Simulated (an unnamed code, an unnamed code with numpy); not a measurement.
# Band extrema and thermoelectric coefficients of BN (4H polytype, cell built by hand), part 2 of 2

How do electrons and holes move in BN (4H polytype, cell built by hand)? Find the band edges, their curvature and the transport coefficients against doping.

unnamed code; DFT r2SCAN, scalar-relativistic, plane waves, PAW; PAW set soft_1.

So far, gap on the ground-state mesh (eV): step 2 (a first look on a coarse mesh) 6.22; step 3 (relaxing cell and atoms, k-mesh 9×9×4, smearing width 0.02 eV) 6.19.

## 7. Transport from the interpolated bands

Boltzmann transport with one relaxation time: doping only moves the chemical potential, and τ drops out of the Seebeck and Hall coefficients.

This step: DFT r2SCAN, scalar-relativistic, plane waves, PAW; PAW set soft_1 (unnamed code with numpy post-processing).

This step gave:

| Quantity | Value |
| --- | --- |
| hole density-of-states mass at 300 K | 1.47 m_e, all valleys |
| electron density-of-states mass at 300 K | 1.07 m_e, all valleys; rough where light |
| gap used | 6.070 eV |

Rigid bands, constant relaxation time; rows that the mesh does not resolve are left out; y agrees with x. Transport, by row, the first 40 of 48 rows:

```
T (K)  doping (cm^-3, + holes)  mu - E_VBM (eV)  S x (uV/K)  S z (uV/K)  sigma/tau x (1/(Ω m s))  sigma/tau z (1/(Ω m s))  kappa_e/tau x (W/(m K s))  kappa_e/tau z (W/(m K s))  S² sigma/tau x (W/(m K² s))  S² sigma/tau z (W/(m K² s))  R_H, B along z (cm³/C)  Lorenz number (1e-8 V²/K²)  conductivity mass (m_e)  minority/majority carriers  mean S with tau ~ 1/DOS (uV/K)
  300                 -1.00e21            6.375         -39       -31.3                  5.19e19                  3.79e19                    3.82e14                    2.71e14                      7.90e10                      3.72e10                 -0.0051                        2.43                    0.597                   3.70e-109                           -13.8
  300                 -3.00e20            6.213       -73.8       -66.1                  1.65e19                  1.41e19                    1.12e14                    9.41e13                      8.99e10                      6.17e10                 -0.0176                        2.26                    0.538                   6.30e-106                           -42.2
  300                 -1.00e20            6.134      -131.8        -124                  5.64e18                  5.22e18                    3.54e13                    3.13e13                      9.79e10                      8.02e10                  -0.053                        2.06                    0.512                   4.10e-104                           -91.2
  300                 -3.00e19            6.082      -218.1      -210.6                  1.71e18                  1.64e18                    1.01e13                    9.10e12                      8.12e10                      7.25e10                  -0.177                        1.93                    0.502                   1.00e-102                          -171.5
  300                 -1.00e19            6.047        -307      -299.6                  5.71e17                  5.52e17                    3.28e12                    2.99e12                      5.38e10                      4.96e10                   -0.53                        1.88                    0.499                   1.20e-101                          -257.9
  300                 -3.00e18            6.013      -408.7      -401.3                  1.71e17                  1.66e17                    9.74e11                    8.89e11                      2.86e10                      2.68e10                   -1.77                        1.86                    0.498                   1.40e-100                          -358.4
  300                 -1.00e18            5.984      -502.7      -495.4                  5.71e16                  5.56e16                    3.24e11                    2.96e11                      1.44e10                      1.36e10                    -5.3                        1.85                    0.498                    1.30e-99                          -452.1
  300                 -1.00e17            5.925      -700.9      -693.5                  5.72e15                  5.56e15                    3.23e10                    2.96e10                       2.81e9                       2.68e9                     -53                        1.85                    0.498                    1.30e-97                          -650.1
  300                  1.00e17           0.1579       747.5       741.5                  3.21e15                  2.22e15                    1.84e10                    1.59e10                       1.79e9                       1.22e9                     102                        2.04                    0.979                    1.30e-97                           688.9
  300                  1.00e18           0.0982       549.3       543.4                  3.21e16                  2.21e16                    1.85e11                    1.59e11                       9.69e9                       6.54e9                    10.2                        2.04                    0.979                    1.30e-99                           490.7
  300                  3.00e18           0.0694       454.9       449.6                  9.64e16                  6.62e16                    5.55e11                    4.77e11                      1.99e10                      1.34e10                    3.38                        2.04                    0.979                   1.40e-100                           396.7
  300                  1.00e19           0.0369       352.4       348.6                  3.21e17                  2.19e17                    1.86e12                    1.60e12                      3.99e10                      2.66e10                    1.01                        2.06                    0.981                   1.20e-101                           295.1
  300                  3.00e19           0.0046       261.3       261.9                  9.64e17                  6.44e17                    5.66e12                    4.85e12                      6.59e10                      4.41e10                   0.327                         2.1                    0.986                   1.20e-102                           206.7
  300                  1.00e20          -0.0391       169.1         183                  3.20e18                  2.08e18                    1.96e13                    1.65e13                      9.14e10                      6.96e10                  0.0917                        2.19                    0.997                   6.50e-104                           123.5
  300                  3.00e20           -0.099         101       131.3                  9.37e18                  6.82e18                    6.19e13                    5.09e13                      9.55e10                      1.18e11                  0.0271                        2.28                    0.993                   2.10e-105                            72.6
  300                  1.00e21          -0.2182        52.2        63.4                  3.04e19                  3.19e19                    2.13e14                    2.15e14                      8.29e10                      1.28e11                 0.00729                        2.31                    0.912                   6.40e-108                            38.9
  600                 -1.00e21            6.362       -84.4       -61.6                  5.19e19                  3.64e19                    8.00e14                    4.69e14                      3.70e11                      1.38e11                -0.00506                        2.46                    0.603                    5.00e-55                           -27.5
  600                 -3.00e20            6.196      -136.7      -121.5                  1.62e19                  1.33e19                    2.17e14                    1.57e14                      3.03e11                      1.97e11                 -0.0174                        2.15                    0.554                    4.10e-53                           -85.1
  600                 -1.00e20            6.101      -212.4      -198.3                  5.52e18                  4.79e18                    6.85e13                    5.24e13                      2.49e11                      1.88e11                 -0.0526                        1.99                    0.534                    7.70e-52                          -157.3
  600                 -3.00e19            6.025      -308.6      -294.9                  1.67e18                  1.48e18                    2.00e13                    1.56e13                      1.59e11                      1.29e11                  -0.176                        1.92                    0.527                    1.10e-50                          -251.5
  600                 -1.00e19            5.964        -401      -387.5                  5.57e17                  4.98e17                    6.61e12                    5.17e12                      8.95e10                      7.48e10                  -0.528                         1.9                    0.524                    1.10e-49                          -343.2
  600                 -3.00e18              5.9        -504      -490.4                  1.67e17                  1.50e17                    1.98e12                    1.55e12                      4.25e10                      3.61e10                   -1.76                        1.89                    0.524                    1.30e-48                          -445.9
  600                 -1.00e18            5.843      -598.4      -584.9                  5.57e16                  5.00e16                    6.58e11                    5.16e11                      2.00e10                      1.71e10                   -5.28                        1.89                    0.523                    1.10e-47                          -540.3
  600                 -1.00e17            5.723      -796.7      -783.2                  5.57e15                  5.01e15                    6.58e10                    5.16e10                       3.54e9                       3.07e9                   -52.8                        1.89                    0.523                    1.20e-45                          -738.5
  600                  1.00e17           0.3733       844.4       872.5                  3.14e15                  2.42e15                    3.63e10                    3.33e10                       2.24e9                       1.84e9                    86.3                        2.03                    0.972                    1.20e-45                           792.5
  600                  1.00e18           0.2541       646.1       674.2                  3.14e16                  2.42e16                    3.63e11                    3.33e11                      1.31e10                      1.10e10                    8.62                        2.03                    0.972                    1.10e-47                           594.2
  600                  3.00e18           0.1971       551.5       579.7                  9.41e16                  7.27e16                    1.09e12                    9.98e11                      2.86e10                      2.44e10                    2.87                        2.03                    0.972                    1.30e-48                           499.8
  600                  1.00e19            0.134       448.2       476.7                  3.14e17                  2.43e17                    3.64e12                    3.32e12                      6.30e10                      5.52e10                   0.859                        2.03                    0.972                    1.10e-49                             397
  600                  3.00e19           0.0747       354.9         384                  9.40e17                  7.32e17                    1.10e13                    9.95e12                      1.18e11                      1.08e11                   0.284                        2.03                    0.971                    1.20e-50                             305
  600                  1.00e20            0.004       255.6       286.1                  3.12e18                  2.49e18                    3.70e13                    3.30e13                      2.04e11                      2.04e11                  0.0829                        2.04                    0.969                    9.10e-52                           209.9
  600                  3.00e20          -0.0755       172.5       201.4                  9.25e18                  8.02e18                    1.14e14                    9.97e13                      2.75e11                      3.25e11                  0.0261                        2.05                    0.956                    6.50e-53                           135.4
  600                  1.00e21          -0.2082          98       108.5                  3.03e19                  3.17e19                    3.97e14                    3.73e14                      2.91e11                      3.74e11                 0.00721                        2.11                    0.916                    1.50e-54                            70.1
  900                 -1.00e21            6.339      -128.7         -88                  5.21e19                  3.36e19                    1.21e15                    5.62e14                      8.62e11                      2.60e11                -0.00499                         2.4                    0.614                    8.40e-37                           -49.1
  900                 -3.00e20            6.164      -192.4      -163.4                  1.60e19                  1.22e19                    3.45e14                    1.93e14                      5.93e11                      3.26e11                 -0.0172                        2.22                    0.573                    2.70e-35                          -120.6
  900                 -1.00e20             6.05      -273.4      -247.4                  5.41e18                  4.34e18                    1.11e14                    6.56e13                      4.04e11                      2.66e11                 -0.0519                        2.11                    0.558                    3.50e-34                          -202.4
  900                 -3.00e19            5.946      -372.1      -347.1                  1.63e18                  1.33e18                    3.28e13                    1.98e13                      2.26e11                      1.61e11                  -0.174                        2.06                    0.552                    4.50e-33                            -301
  900                 -1.00e19            5.857      -465.3      -440.6                  5.44e17                  4.48e17                    1.09e13                    6.59e12                      1.18e11                      8.69e10                  -0.521                        2.05                     0.55                    4.20e-32                          -394.1
  900                 -3.00e18            5.763      -568.5      -543.9                  1.63e17                  1.35e17                    3.26e12                    1.98e12                      5.28e10                      3.98e10                   -1.74                        2.04                     0.55                    4.70e-31                          -497.3
  900                 -1.00e18            5.677        -663      -638.4                  5.45e16                  4.49e16                    1.08e12                    6.59e11                      2.39e10                      1.83e10                   -5.21                        2.04                    0.549                    4.30e-30                          -591.8
  900                 -1.00e17            5.499      -861.4      -836.8                  5.45e15                  4.49e15                    1.08e11                    6.59e10                       4.04e9                       3.15e9                   -52.1                        2.04                    0.549                    4.30e-28                          -790.2
```

Mean of the diagonal. Table of Seebeck coefficient by p-type doping:

```
p-type doping (cm^-3)  300 K (μV/K)  600 K (μV/K)  900 K (μV/K)
               1.0e17           746           854           910
               1.0e18           547           655           711
               3.0e18           453           561           617
               1.0e19           351           458           513
               3.0e19           262           365           419
               1.0e20           174           266           317
               3.0e20           111           182           228
               1.0e21            56           102           137
```

Table of density of states by energy, zero at the valence-band maximum; read off at these points:

```
energy (eV)  density of states (states/eV/cell)
      -1.50                                1.50
      -1.25                                1.26
      -1.00                                1.02
      -0.75                               0.845
      -0.50                               0.644
      -0.25                               0.355
       0.00                              0.0365
       0.25                                   0
       0.50                                   0
       0.75                                   0
       1.00                                   0
       1.25                                   0
       1.50                                   0
       1.75                                   0
       2.00                                   0
       2.25                                   0
       2.50                                   0
       2.75                                   0
       3.00                                   0
       3.25                                   0
       3.50                                   0
       3.75                                   0
       4.00                                   0
       4.25                                   0
       4.50                                   0
       4.75                                   0
       5.00                                   0
       5.25                                   0
       5.50                                   0
       5.75                                   0
       6.00                                   0
       6.25                               0.174
       6.50                               0.458
       6.75                               0.867
       7.00                               0.932
       7.25                                1.07
       7.50                                1.35
```

Settings: bands on 24×24×6 points, 1567 star functions (5 a point), sums on 140×140×40; no shift of the gap.

The thermal density-of-states mass of electrons, 1.1 mₑ, agrees with 1.1 mₑ from the curvature and the valley count.

## 8. Outcome

```json
{
 "gap": "6.070 eV, indirect",
 "valence-band maximum": "Γ",
 "conduction-band minimum": "M",
 "electron masses (mₑ)": "0.351, 0.484, 0.77",
 "electron valleys": "3",
 "hole masses along [100], from the top branch down (mₑ)": "1.45, 0.338",
 "hole masses along [001], from the top branch down (mₑ)": "1.24, 1.24",
 "Seebeck coefficient at 300 K, n-type 1e19 cm⁻³ (x, y, z)": "-307, -307, -300 µV/K",
 "Seebeck coefficient at 300 K, p-type 1e19 cm⁻³ (x, y, z)": "352, 352, 349 µV/K"
}
```

What this shows: BN (4H polytype, cell built by hand) has an indirect gap of 6.07 eV at this level, from Γ to M, with conductivity masses of 0.48 mₑ (from the curvature) for electrons and 0.98 mₑ (thermal average) for holes. The conduction valley is anisotropic: its heaviest mass is 2.2 times its lightest. The valence top is 2-fold degenerate, so holes have several branches whose masses depend on direction. At 1e20 cm⁻³ and 300 K the power factor over τ is about equal for electrons and holes. Between 1e17 and 1e18 cm⁻³ the Seebeck coefficient of holes falls by 198 µV/K, the (k/e) ln 10 = 198 µV/K a decade of a non-degenerate gas. Semilocal functionals usually give gaps that are too small, and light masses that are too light along with them. The PAW files were made for PBE, whichever functional acts on the valence electrons. The cell was built by hand with ideal stacking and relaxed free-standing, without a substrate.

Wall times in the study that this comes from, which may hold more runs than are used here (unnamed code, r2SCAN, BN, 8 atoms, cutoff 600 eV), all on 4 threads of Intel Xeon at 2.50GHz (Skylake/Cascade Lake), shared host:

| run | k-mesh | dense mesh | runs | wall time |
| --- | --- | --- | --- | --- |
| SCF | 9×9×2 | – | 1 | 15 s |
| cell relaxation | 9×9×4 | – | 2 | 47 to 82 s each |
| SCF, dense-mesh levels and bands, from a saved state | 9×9×4 | 24×24×6 | 1 | 51 s |
| SCF and states at listed k-points, from a saved state | 9×9×4 | – | 1 | 30 s |

Each time is that of one step. Some steps read the files of earlier runs, which need not all be listed here.

[Launcher and loader lines and one remark on files are left out of these logs.]

[Logs are printed without paths, hosts, clocks, repeated set-up lines and the standing remarks that a program may print on its own settings, such as how far it seeks lower states.]

[Hosts, paths, dates, database ids (printed as entryN), source tags and the programs' standing remarks are cut or masked in the printed files.]
